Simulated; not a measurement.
Consider Rh wire along [110], 8 atoms a period.

The cell holds 8 atoms: 8 Rh. Its edges and angles: a = 10.630 Å, b = 12.216 Å, c = 2.596 Å, α = 90.0°, β = 90.0°, γ = 90.0°. Vacuum lies along a and b. The structure's axis is c.

```xyz
8
Lattice="10.6300 0.0000 0.0000 0.0000 12.2160 0.0000 0.0000 0.0000 2.5963" Properties=species:S:1:pos:R:3
Rh    3.2634    3.6778    0.0000
Rh    3.4843    6.1082    0.0000
Rh    7.3666    3.6778    0.0000
Rh    7.1457    6.1082    0.0000
Rh    5.3150    4.6283    1.2981
Rh    5.3150    7.5881    1.2981
Rh    3.2634    8.5386    0.0000
Rh    7.3666    8.5386    0.0000
```

Computed with an electronic-structure code: DFT PBE, plane waves, PAW; bands of a perfect wire; PAW set soft_1. Run with cutoff 420 eV, 1×1×31 k-mesh, smearing width 0.05 eV, PAW set soft 1.

Question: Predict the electronic bands.

An even count of 136 valence electrons could fill 68 bands, but bands overlap in energy here, so the system is a metal. Of the bands kept, 5 cross the Fermi level on this path.

Electronic bands along the path, in eV, zero at the Fermi level:

| point | band 65 | band 66 | band 67 | band 68 | band 69 | band 70 | band 71 | band 72 |
| --- | --- | --- | --- | --- | --- | --- | --- | --- |
| Γ | -0.37 | -0.35 | -0.12 | 0.05 | 0.09 | 0.10 | 0.34 | 0.36 |
| halfway | -0.80 | -0.74 | -0.53 | -0.52 | -0.36 | -0.02 | 0.09 | 0.13 |
| Z | -0.20 | 0.24 | 0.31 | 0.50 | 0.58 | 0.84 | 1.49 | 1.52 |

Cost of the run (SCF, bands and DOS, PBE, Rh, 8 atoms, k-mesh 1×1×31, cutoff 420 eV): 15 s of wall time on 4 threads of Intel Xeon 6975P-C (Granite Rapids), shared host.

[Logs are printed without paths, hosts, clocks, repeated set-up lines and the standing remarks that a program may print on its own settings, such as how far it seeks lower states.]

[Hosts, paths, dates, database ids (printed as entryN), source tags and the programs' standing remarks are cut or masked in the printed files.]
